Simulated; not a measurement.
Computed results, one entry a study.

## How much does In in W(100), 2x2 scatter?

The cell holds 72 atoms: 71 W and 1 In. Its edges and angles: a = 6.330 Å, b = 6.330 Å, c = 28.483 Å, α = 90.0°, β = 90.0°, γ = 90.0°. It derives from W. Regions: lead, 40 atoms (40 W); scattering region, 32 atoms (31 W and 1 In). The structure is stacked along c, and the current runs across the ab planes.

| Property | Result |
| --- | --- |
| method | plane-wave DFT, PBE, PAW files; ballistic transport by layer matching (Landauer), zero bias; PAW set soft_1 (and 1 further level or step) |
| program | unnamed code |
| settings of one run | cutoff 420 eV, 4×4×1 k-mesh, Fermi-Dirac occupations, smearing width 0.1 eV, face W(100), defect In, site substitutional, lateral cell 2x2, PAW set soft 1 |
| cost | 1 run, 10 min in all on 4 threads of Arm Neoverse V1, shared host (the runs of this entry) |
| notes | This run has no spin polarisation although its electron count is odd. Spin-orbit coupling is left out, which matters for W. |
| share of channels that pass, rigid | 0.620 |
| area resistance, rigid | 0.611 fΩ m² |
| resistivity per at.% from the area resistance, times 3/4, rigid | 11.6 µΩ cm |

The plane of defects adds 0.61 fΩ m². Scaled to one atomic per cent that is 15 µΩ cm as it stands and 12 with the factor 3/4 for isotropic scattering on a spherical Fermi surface; with the reflection in place of the resistance taken as linear in the density it would be 7.2. These are rough estimates of the dilute value, not bounds. One In in each 2x2 cell reflects 38 % of the lead's channels.

[Hosts, paths, dates, database ids (printed as entryN), source tags and the programs' standing remarks are cut or masked in the printed files.]
